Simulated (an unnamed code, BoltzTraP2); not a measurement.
## Band extrema and thermoelectric coefficients of Ba2SeS (invented, alpha-NaFeO2 type)

How do electrons and holes move in Ba2SeS (invented, alpha-NaFeO2 type)? Find the band edges, their curvature and the transport coefficients against doping.

Calculated with the unnamed code; DFT PBE, scalar-relativistic, plane waves, PAW.

### Step 1. The starting structure

It takes space group R-3m (No. 166, trigonal). The conventional cell has a = 4.610 Å, b = 4.610 Å, c = 22.586 Å, α = 90.00°, β = 90.00°, γ = 120.00°. Nearest to S lie 6 Ba at 3.26 Å. Nearest to Se lie 6 Ba at 3.26 Å. Nearest to Ba lie 3 Se at 3.26 Å and 3 S at 3.26 Å. Farther neighbours and most contacts between anions are not listed.

### Step 2. A first look on a coarse mesh

A coarse mesh with broad smearing shows cheaply whether there is a gap and how far the cell is from rest. The later settings follow from it.

Contents of input.yaml:

```yaml
crystal:
  lattice:
    - [2.305168, 1.330889, 7.528648]
    - [-2.305168, 1.330889, 7.528648]
    - [0.0, -2.661779, 7.528648]
  atoms:
    - { symbol: S, position: [1.0, 0.0, 0.0] }
    - { symbol: Se, position: [0.5, 0.5, 0.5] }
    - { symbol: Ba, position: [0.25, 0.25, 0.25] }
    - { symbol: Ba, position: [0.75, 0.75, 0.75] }
kpoints:
  mp_grid: { grid: [6, 6, 6] }
hamiltonian:
  xc: pbe
scf:
  occupations: { method: gaussian, width: 0.1 }
output:
  forces: true
  stress: true
  eigenvalues: true
```

Run with:

```bash
$ dft run input.yaml --threads 2 --pin off --max-ram 5120MiB --backend cpu --events-out ev --progress --plain --runs-dir out
```

Numbers of over 12 decimals in the logs are rounded to 6 here.

Output:

```text
basis.fft_grid_basis auto: the FFT boxes are laid along the combinations [[1, 0, -1], [0, 1, -1], [0, 0, 1]] of the cell's own vectors, 4.610, 4.610 and 7.985 Å long. The dense box has 32×32×54 points. Along the cell's own vectors, as sized, it would have 54×54×54, 2.85 times as many. Of the 12 symmetry operations that the crystal satisfies within crystal.symmetry.tolerance (time reversal apart; of a slab, those that [...]
Engine: dft, x86_64-unknown-linux-gnu
Pseudopotentials: kind: paw
Pseudopotential: S, paw, valence charge 6, recommended cutoff 420 eV (normal), S.paw
Pseudopotential: Se, paw, valence charge 16, recommended cutoff 420 eV (normal), Se.paw
Pseudopotential: Ba, paw, valence charge 10, recommended cutoff 420 eV (normal), Ba.paw
Functional definition: PBE
  parameter kappa = 0.804
  parameter beta = 0.066725
  exchange = pbe_x(kappa = kappa, mu = beta*pi^2/3)
  correlation = pbe_c(beta = beta)
Crystal: 4 atoms, lattice volume = 138.584 Å³
Basis set: ecut = 420 eV, 2713 PW (Γ), FFT grids on a1−a3, a2−a3, a3, exchange–correlation on 64×64×108 points (8 copies of the dense FFT grid, shifted against one another)
Bands: 26, of which v1, the nominal top of the filled ones, is band 21 counted from 1 (20 counted from 0)
Symmetry: 12 space group operations
Space group: R-3m (ITA 166), of the structure as read, at distance tolerance 5.2e-5 Å
k-points: 32 of 216
Non-local potential: S, projectors of the file, l = 0: 2, l = 1: 2, l = 2: 2
Non-local potential: Se, projectors of the file, l = 0: 2, l = 1: 2, l = 2: 3, l = 3: 1
Non-local potential: Ba, projectors of the file, l = 0: 3, l = 1: 2, l = 2: 2, l = 3: 2
PAW form: soft (Blöchl's): semilocal exchange-correlation on the pseudo side does not see the compensation charge
PAW one-centre angular grid: S, 110 points (default); XC on 64 Gauss nodes
PAW one-centre angular grid: Se, 590 points (default); XC on 64 Gauss nodes
PAW one-centre angular grid: Ba, 194 points (default); XC on 64 Gauss nodes
Initial density: superposition of atomic densities (neutral atoms: chi_scale 0, normalization atom), corrected by the library's trained network
Initial wavefunctions: pseudopotential atomic-orbital guess
Functional: x = pbe(κ = 0.804, μ = 0.219515), c = pbe(β = 0.066725)
SCF iter   1: F=—  HF=-18278.598552 eV  |F-HF|=—  |Δ(HF+E_count)|=         —  Δρ=7.37e-4  dr2=1.76e-3  ethr=1.77e-3  ⟨swp⟩=9.1  Hψ=4432  notcnv=0
preconditioner: auto → Resta (q_TF=auto, 2.236 Å⁻¹)  ε∞=3.2  [insulator: Δε(μ)=2.076 eV  Ē_g=11.258 eV  σ=0.100 eV  W_gap=1.00  n_scr=28 (ndim 8)  ℏωp=16.7 eV  f_vac=0.008  D(μ)=0.00/eV (n_scr^D=0)  ε∞_Penn≈3.2]
SCF iter   2: F=—  HF=-18278.597801 eV  |F-HF|=—  |Δ(HF+E_count)|=   7.51e-4  Δρ=3.03e-4  dr2=2.87e-4  ethr=4.19e-6  ⟨swp⟩=2.0  Hψ=1755  notcnv=0  defer=1
SCF iter   3: F=—  HF=-18278.597782 eV  |F-HF|=—  |Δ(HF+E_count)|=   1.89e-5  Δρ=1.20e-4  dr2=1.38e-5  ethr=6.83e-7  ⟨swp⟩=2.0  Hψ=1114  notcnv=0
automatic band count: iteration 3 solves 25 bands in place of 26: the levels show a gap, and the empty bands left out lie too high to hold charge; the band table lists the bands solved (type scf.n_extra_bands for more)
SCF iter   4: F=—  HF=-18278.597803 eV  |F-HF|=—  |Δ(HF+E_count)|=   2.08e-5  Δρ=3.97e-5  dr2=5.06e-6  ethr=3.29e-8  ⟨swp⟩=2.0  Hψ=1472  notcnv=0
SCF iter   5: F=—  HF=-18278.597801 eV  |F-HF|=—  |Δ(HF+E_count)|=   1.55e-6  Δρ=1.19e-5  dr2=4.44e-7  ethr=1.21e-8  ⟨swp⟩=2.0  Hψ=1468  notcnv=0
SCF iter   6: F=-18278.597801 eV  HF=-18278.597801 eV  |F-HF|=2.71e-8  |Δ(HF+E_count)|=   1.21e-7  Δρ=3.69e-6  dr2=2.07e-8  ethr=2.38e-10  ⟨swp⟩=6.6  Hψ=3749  notcnv=0
SCF 1 converged in 6 iterations: F = -18278.597801 eV  dr2 = 2.07e-8
  greatest PAW one-centre occupation: 1.000 electrons in one spin orbital (limit 2), on the Se atom at site 1 (counted from 0), in its partial waves of l = 2
SCF converged after 6 iterations
Free energy (F): -18278.597801 eV
Harris-Foulkes:  -18278.597801 eV  (|F-HF|=2.71e-8)
Internal energy: -18278.597801 eV  (E = F + TS)
E sigma→0 (E₀):  -18278.597801 eV
Fermi energy:    7.064116 eV
--- Per-component energies (eV) ---
  E_band       = -493.307271
  E_kinetic    = 564.588615
  E_local      = -3757.374382  (includes V_loc(G=0)·N_el)
  E_nonlocal   = -454.573281
  E_hartree    = 1735.528053
  E_xc         = -540.339615
  E_vxc        = -460.518910  (∫ρ·V_xc dr)
  E_paw        = -12962.653198  (= ΣΔE_a)
  E_vpaw       = 143.515305  (= ΣTr[D̂ρ^β])
  E_aug_tail   = -0.000594  (compensation charges beyond the density's cutoff)
  E_ewald      = -2863.773399
  E_smearing   = -0.000000  (= −TS)
  E_closure    = -0.000000  (closes the sum)
  Σ components = -18278.597801   (vs F -18278.597801, Δ=0.00e0)
--- Forces (eV/Å), atoms counted from 1 ---
  atom   1  S     -0.00000000     0.00000000     0.00000000
  atom   2  Se     0.00000000     0.00000000     0.00000000
  atom   3  Ba     0.00000000    -0.00000001     0.51170852
  atom   4  Ba     0.00000000     0.00000001    -0.51170852
  max |Σ_I F_I| component: 1.11e-16 eV/Å
--- Stress (GPa, compression-positive) ---
        0.497453       0.000000       0.000000
        0.000000       0.497453      -0.000000
        0.000000      -0.000000       0.498709
  P = ⅓ Tr σ = 0.4979 GPa (4.979 kbar)
--- Band table (eV; the first three rows and the last of 32) ---
  k-point 0: bands = [... 17 lower, 5.0044, 6.0129, 6.0137, 6.0137, 9.3530, 9.7875, 9.7921, 9.7921]
  k-point 1: bands = [... 17 lower, 5.1792, 5.3074, 5.8193, 5.8614, 9.5086, 9.9986, 10.3098, 10.3175]
  k-point 2: bands = [... 17 lower, 5.2434, 5.4527, 5.4751, 5.6008, 9.2096, 9.9425, 11.0354, 11.2096]
  k-point 31: bands = [... 17 lower, 5.4045, 5.4045, 5.4650, 5.4650, 9.8498, 10.0149, 10.5195, 10.5195]
```

Wall time 1.4 s (2 threads of AMD EPYC 9R45, shared host); peak memory 0.51 GiB.

Numbers from this step:

```
free energy                         : -18278.5978 eV
pressure                            : 0.4979 GPa
energy per atom                     : -4569.6495 eV
volume per atom                     : 34.65 Å³
VBM k                               : 0, 0, 0
CBM k                               : 0, -0.5, -0.5
gap on the ground-state mesh        : 2.101 eV
direct gap on the ground-state mesh : 2.258 eV
```

Force by atom:

```
atom  x (eV/Å)  y (eV/Å)  z (eV/Å)   size
  S1     0.000     0.000     0.000  0.000
 Se2     0.000     0.000     0.000  0.000
 Ba3     0.000     0.000     0.512  0.512
 Ba4     0.000     0.000    -0.512  0.512
```

The cell starts near rest (0.5 GPa), and the mesh shows a gap of 2.10 eV.

### Step 3. Relaxing the structure

Band edges move by tens of meV for each per cent of volume, so cell and ions are relaxed before anything is read from the bands.

input.yaml, the sections that differ from step 2:

```yaml
kpoints:
  mp_grid: { grid: [9, 9, 9] }
scf:
  occupations: { method: gaussian, width: 0.02 }
relax:
  adjacent_minimum: "off"
  f_tol: 0.005
  max_steps: 80
  cell: { stress_tol: 0.05 }
# crystal, hamiltonian, output: as in step 2
```

Output:

```text
[...]
Crystal: 4 atoms, lattice volume = 138.584 Å³
Basis set: ecut = 420 eV, 2713 PW (Γ), FFT grids on a1−a3, a2−a3, a3, exchange–correlation on 64×64×108 points (8 copies of the dense FFT grid, shifted against one another)
Bands: 26, of which v1, the nominal top of the filled ones, is band 21 counted from 1 (20 counted from 0)
Symmetry: 12 space group operations
[...]
k-points: 85 of 729
[...]
SCF iter   1: F=—  HF=-18278.598647 eV  |F-HF|=—  |Δ(HF+E_count)|=         —  Δρ=6.81e-4  dr2=1.48e-3  ethr=1.77e-3  ⟨swp⟩=9.8  Hψ=12055  notcnv=0
[...]
SCF iter   6: F=-18278.597975 eV  HF=-18278.597975 eV  |F-HF|=3.70e-8  |Δ(HF+E_count)|=   1.80e-7  Δρ=4.16e-6  dr2=3.12e-8  ethr=2.38e-10  ⟨swp⟩=8.5  Hψ=11350  notcnv=0
SCF 1 converged in 6 iterations: F = -18278.597975 eV  dr2 = 3.12e-8
[...]
relax step   1: F+E_penalty+E_count = -18278.59797534 eV  Δ(F+E_penalty+E_count) = +0.000e0 eV  max|allowed force component| = 5.118e-1 eV/Å  Δτ_max = 0.0000 Å  P = +0.497 GPa  Ω = 138.584 Å³  (6 SCF iters, dr2 threshold 1.00e-7 eV, accepted)
Crystal: 4 atoms, lattice volume = 140.857 Å³
Basis set: ecut = 420 eV, 2755 PW (Γ), FFT grids on a1−a3, a2−a3, a3, exchange–correlation on 64×64×108 points (8 copies of the dense FFT grid, shifted against one another)
[...]
iter 1 solved again at ethr=2.20e-4 eV; its pass at ethr=3.10e-3 eV (dr2=9.24e-2 eV) is discarded
[...]
SCF iter   7: F=-18278.542556 eV  HF=-18278.542556 eV  |F-HF|=5.67e-8  |Δ(HF+E_count)|=   2.77e-6  Δρ=6.23e-6  dr2=1.00e-7  ethr=9.52e-10  ⟨swp⟩=6.4  Hψ=12135  notcnv=0
SCF 2 converged in 7 iterations: F = -18278.542556 eV  dr2 = 1.00e-7
relax step   2: F+E_penalty+E_count = -18278.54255584 eV  Δ(F+E_penalty+E_count) = +5.542e-2 eV  max|allowed force component| = 8.266e-1 eV/Å  Δτ_max = 0.1679 Å  P = -0.163 GPa  Ω = 140.857 Å³  energy of the carried Pulay correction = -3.544e-5 eV  (7 SCF iters, dr2 threshold 4.00e-7 eV, rejected (line search))
Crystal: 4 atoms, lattice volume = 139.942 Å³
Basis set: ecut = 420 eV, 2743 PW (Γ), FFT grids on a1−a3, a2−a3, a3, exchange–correlation on 64×64×108 points (8 copies of the dense FFT grid, shifted against one another)
[...]
SCF iter  10: F=-18278.631451 eV  HF=-18278.631451 eV  |F-HF|=7.28e-12  |Δ(HF+E_count)|=  5.82e-11  Δρ=4.84e-8  dr2=5.21e-12  ethr=1.00e-12  ⟨swp⟩=5.4  Hψ=8690  notcnv=0
the search or the solves at the SCF's close seem to have found levels that the self-consistency loop had missed (the run counts 1). By its estimate they hold under 1e-12 electrons; where the run keeps them, the occupations were computed again with them
SCF 3 converged in 10 iterations: F = -18278.631451 eV  dr2 = 5.21e-12
relax step   3: F+E_penalty+E_count = -18278.63145061 eV  Δ(F+E_penalty+E_count) = -3.348e-2 eV  max|allowed force component| = 1.909e-2 eV/Å  Δτ_max = 0.0648 Å  P = +0.008 GPa  Ω = 139.942 Å³  energy of the carried Pulay correction = -2.125e-5 eV  (10 SCF iters, accepted)
[...]
relax step   4: F+E_penalty+E_count = -18278.63169431 eV  Δ(F+E_penalty+E_count) = -2.437e-4 eV  max|allowed force component| = 2.182e-3 eV/Å  Δτ_max = 0.0023 Å  P = +0.007 GPa  Ω = 139.952 Å³  energy of the carried Pulay correction = -2.140e-5 eV  (5 SCF iters, dr2 threshold 3.01e-8 eV, accepted)
[...]
SCF iter   7: F=-18278.631716 eV  HF=-18278.631716 eV  |F-HF|=3.64e-12  |Δ(HF+E_count)|=  1.46e-11  Δρ=6.35e-8  dr2=1.07e-11  ethr=1.00e-12  ⟨swp⟩=4.6  Hψ=8025  notcnv=0
SCF 5 converged in 7 iterations: F = -18278.631716 eV  dr2 = 1.07e-11
relax step   5: F+E_penalty+E_count = -18278.63171601 eV  Δ(F+E_penalty+E_count) = -2.170e-5 eV  max|allowed force component| = 2.197e-3 eV/Å  Δτ_max = 0.0000 Å  P = +0.007 GPa  Ω = 139.952 Å³  stress off target by 2.81e-2 GPa  SCF on the basis re-selected at this cell (its energy is not comparable with the rows above)  (7 SCF iters)
basis re-selected at this cell: Δ(F+E_penalty+E_count) = -2.170e-5 eV, ΔP = -0.000 GPa vs the last step (what re-selecting the basis moved, of the pressure what is left beyond the Pulay correction that the steps carried, after the strain that the cell walked since its last selection, with what the two solves' SCF thresholds leave and, on support functions, any second-order correction that the steps lacked; it is no m [...]
SCF converged after 7 iterations
Free energy (F): -18278.631716 eV
[...]
Internal energy: -18278.631716 eV  (E = F + TS)
E sigma→0 (E₀):  -18278.631716 eV
Fermi energy:    7.016116 eV
[...]
--- Forces (eV/Å), atoms counted from 1 ---
  atom   1  S      0.00000000    -0.00000000    -0.00000000
  atom   2  Se     0.00000000     0.00000000     0.00000000
  atom   3  Ba     0.00000000     0.00000000    -0.00219661
  atom   4  Ba    -0.00000000    -0.00000000     0.00219661
  max |Σ_I F_I| component: 4.34e-19 eV/Å
--- Stress (GPa, compression-positive) ---
       -0.002924       0.000000       0.000000
        0.000000      -0.002924      -0.000000
        0.000000      -0.000000       0.028068
  P = ⅓ Tr σ = 0.0074 GPa (0.074 kbar)
--- Band table (eV; the first three rows and the last of 85) ---
  k-point 0: bands = [... 17 lower, 4.8887, 5.9134, 5.9595, 5.9595, 9.2071, 9.6935, 9.6935, 9.7039, ... 1 higher]
  k-point 1: bands = [... 17 lower, 4.9656, 5.5692, 5.8280, 5.8875, 9.5316, 9.5829, 9.9331, 9.9359, ... 1 higher]
  k-point 2: bands = [... 17 lower, 5.0076, 5.2628, 5.6119, 5.7280, 9.2898, 10.1420, 10.3691, 10.5699, ... 1 higher]
  k-point 84: bands = [... 17 lower, 5.0964, 5.3682, 5.6099, 5.6170, 9.3646, 9.7946, 10.3599, 10.5792, ... 1 higher]
--- Relaxed structure (4 steps of the walk, 3 accepted, 1 SCFs on fresh bases) ---
  F+E_penalty+E_count = -18278.63171601 eV   max|allowed force component| = 2.197e-3 eV/Å   (the final SCF, on the basis selected at the relaxed cell)
  cell:  # Å, volume = 139.9519 Å³
    - [2.312534, 1.335142, 7.554604]
    - [-2.312534, 1.335142, 7.554604]
    - [0, -2.670285, 7.554604]
  atoms:
    - { symbol: S, position: [1.0, 0.0, 0.0] }
    - { symbol: Se, position: [0.5, 0.5, 0.500000] }
    - { symbol: Ba, position: [0.252768, 0.252768, 0.252768] }
    - { symbol: Ba, position: [0.747232, 0.747232, 0.747232] }
```

It took 20 s on 2 threads; peak memory 0.63 GiB; 39 s of CPU time.

Relaxation path:

```
step  energy less that of the first step (eV)  largest force component (eV/Å)  pressure (GPa)  volume (Å³)
   1                                   0.0000                          0.5118            0.50       138.58
   2                                   0.0554                          0.8266           -0.16       140.86
   3                                  -0.0335                          0.0191            0.01       139.94
   4                                  -0.0337                          0.0022            0.01       139.95
  5*                                  -0.0337                          0.0022            0.01       139.95
```

Relaxation steps marked * repeat the geometry before them on a plane-wave basis chosen anew for their cell, so energy and pressure can jump there. Relaxation step 2 was tried and not accepted.

The run keeps the 12 symmetry operations that it works with, so distortions that break them were not tested.

```
conventional cell, symmetrised  before   after  change
                         a (Å)   4.610   4.625  +0.3 %
                         b (Å)   4.610   4.625  +0.3 %
                         c (Å)  22.586  22.664  +0.3 %
              volume (Å³/atom)   34.65   34.99  +1.0 %
```

The atoms that moved most (Å, as changes of fractional coordinates times the final cell):

```
atom     dx     dy      dz  length
 Ba3  0.000  0.000   0.063   0.063
 Ba4  0.000  0.000  -0.063   0.063
```

The relaxed structure:

```cif
data_structure
_symmetry_space_group_name_H-M 'P 1'
_symmetry_Int_Tables_number 1
_cell_length_a 8.0126
_cell_length_b 8.0126
_cell_length_c 8.0126
_cell_angle_alpha 33.550
_cell_angle_beta 33.550
_cell_angle_gamma 33.550
_cell_volume 139.95
loop_
_atom_site_label
_atom_site_type_symbol
_atom_site_fract_x
_atom_site_fract_y
_atom_site_fract_z
_atom_site_occupancy
S1 S 0.00000 0.00000 0.00000 1
Se2 Se 0.50000 0.50000 0.50000 1
Ba3 Ba 0.25277 0.25277 0.25277 1
Ba4 Ba 0.74723 0.74723 0.74723 1
```

This step gave:

* free energy: -18278.6317 eV
* pressure: 0.007407 GPa
* energy per atom: -4569.6579 eV
* volume per atom: 34.99 Å³
* CBM k: 0.1111, -0.4444, -0.4444
* gap on the ground-state mesh: 2.113 eV
* direct gap on the ground-state mesh: 2.294 eV

The relaxation ends with a largest force component of 0.0022 eV/Å and a pressure of 0.01 GPa.

### Step 4. Tight relaxation

The runs that follow take small differences, which need a base closer to rest than an ordinary relaxation gives.

Contents of input.yaml:

```yaml
crystal:
  lattice:
    - [2.3125344779, 1.3351422361, 7.5546041645]
    - [-2.3125344779, 1.3351422361, 7.5546041645]
    - [0.0, -2.6702849739, 7.5546040758]
  atoms:
    - { symbol: S, position: [1.0, 0.0, 0.0] }
    - { symbol: Se, position: [0.5, 0.5, 0.5] }
    - { symbol: Ba, position: [0.2527681203, 0.2527681203, 0.2527681203] }
    - { symbol: Ba, position: [0.7472318797, 0.7472318797, 0.7472318797] }
kpoints:
  mp_grid: { grid: [9, 9, 9] }
hamiltonian:
  xc: pbe
scf:
  occupations: { method: fixed }
output:
  forces: true
  stress: true
  eigenvalues: true
relax:
  adjacent_minimum: "off"
  f_tol: 0.001
  max_steps: 60
  cell: { stress_tol: 0.01 }
```

Output:

```text
[...]
Crystal: 4 atoms, lattice volume = 139.952 Å³
Basis set: ecut = 420 eV, 2743 PW (Γ), FFT grids on a1−a3, a2−a3, a3, exchange–correlation on 64×64×108 points (8 copies of the dense FFT grid, shifted against one another)
Bands: 26, of which v1, the nominal top of the filled ones, is band 21 counted from 1 (20 counted from 0)
Symmetry: 12 space group operations
[...]
--- Relaxed structure (4 steps of the walk, 4 accepted, 1 SCFs on fresh bases) ---
[...]
cell:  # Å, volume = 139.9816 Å³
    - [2.311998, 1.334833, 7.559714]
    - [-2.311998, 1.334833, 7.559714]
    - [0, -2.669666, 7.559714]
  atoms:
    - { symbol: S, position: [1.0, 5.551115123125783e-17, 0.0] }
    - { symbol: Se, position: [0.5, 0.5, 0.5] }
    - { symbol: Ba, position: [0.252754, 0.252754, 0.252754] }
    - { symbol: Ba, position: [0.747246, 0.747246, 0.747246] }
[key lines of the parts left out:]
SCF converged after 5 iterations
Free energy (F): -18278.631725 eV
Fermi energy:    5.958089 eV
P = ⅓ Tr σ = -0.0006 GPa (-0.006 kbar)
```

It took 17 s on 2 threads; peak memory 0.66 GiB; 34 s of CPU time.

Little changed from the start: no atom moved by 0.005 Å and no cell edge by 0.1 %.

This step gave:

| Item | Value |
| --- | --- |
| pressure | -5.86e-4 GPa |
| volume per atom | 35.00 Å³ |
| direct gap on the ground-state mesh | 2.293 eV |

(Continued in part 2 of 4.)

[Launcher and loader lines and one remark on files are left out of these logs.]

[Logs are printed without paths, hosts, clocks, repeated set-up lines and the standing remarks that a program may print on its own settings, such as how far it seeks lower states.]

[Hosts, paths, dates, database ids (printed as entryN), source tags and the programs' standing remarks are cut or masked in the printed files.]
